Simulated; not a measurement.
Some values are withheld and marked by numbers in brackets.

```cif
data_ir
_symmetry_space_group_name_H-M 'P 1'
_symmetry_Int_Tables_number 1
_cell_length_a 14.5400
_cell_length_b 12.2730
_cell_length_c 2.6615
_cell_angle_alpha 90.000
_cell_angle_beta 90.000
_cell_angle_gamma 90.000
_cell_volume 474.94
loop_
_atom_site_label
_atom_site_type_symbol
_atom_site_fract_x
_atom_site_fract_y
_atom_site_fract_z
_atom_site_occupancy
Ir1 Ir 0.25286 0.50000 0.00000 1
Ir2 Ir 0.50000 0.28250 0.00000 1
Ir3 Ir 0.50000 0.50000 0.00000 1
Ir4 Ir 0.74714 0.50000 0.00000 1
Ir5 Ir 0.37132 0.38485 0.50000 1
Ir6 Ir 0.37132 0.61515 0.50000 1
Ir7 Ir 0.62868 0.38485 0.50000 1
Ir8 Ir 0.62868 0.61515 0.50000 1
Ir9 Ir 0.50000 0.71750 0.00000 1
_calc_subject 'The perfect Ir wire along [110], 9 atoms a period'
_calc_method 'DFT PBE, plane waves, PAW; relaxation of a wire's period; PAW set soft_1 (and 1 further level or step)'
_calc_program 'unnamed code'
_calc_settings_of_one_run 'cutoff 420 eV, 1×1×30 k-mesh, Fermi-Dirac occupations, smearing width 0.05 eV, PAW set soft 1'
_calc_cost '2 runs, 2.3 min in all on 4 threads of Arm Neoverse V1, shared host (the runs of this entry)'
_calc_notes 'Values taken over the cell’s volume include its vacuum. Spin-orbit coupling is left out. Spin-orbit coupling is left out, which matters for the bands of heavy atoms.'
_calc_cell_length_pbe '2.662 Å'
_calc_ballistic_conductance_by_band_crossings_a_lower_bound_pbe '[1]'
```

Fill in the bracketed values.

[1] ballistic conductance by band crossings, a lower bound, PBE (Ir wire along [110], 9 atoms a period): 12 G₀. Under PBE the cell's length is 2.66 Å, and the bands cross the Fermi level 12 times between Γ and Z, which gives a perfect wire at least 12 G₀ (opposite crossings within one step of the path cancel in such a count).

[Logs are printed without paths, hosts, clocks, repeated set-up lines and the standing remarks that a program may print on its own settings, such as how far it seeks lower states.]

[Hosts, paths, dates, database ids (printed as entryN), source tags and the programs' standing remarks are cut or masked in the printed files.]
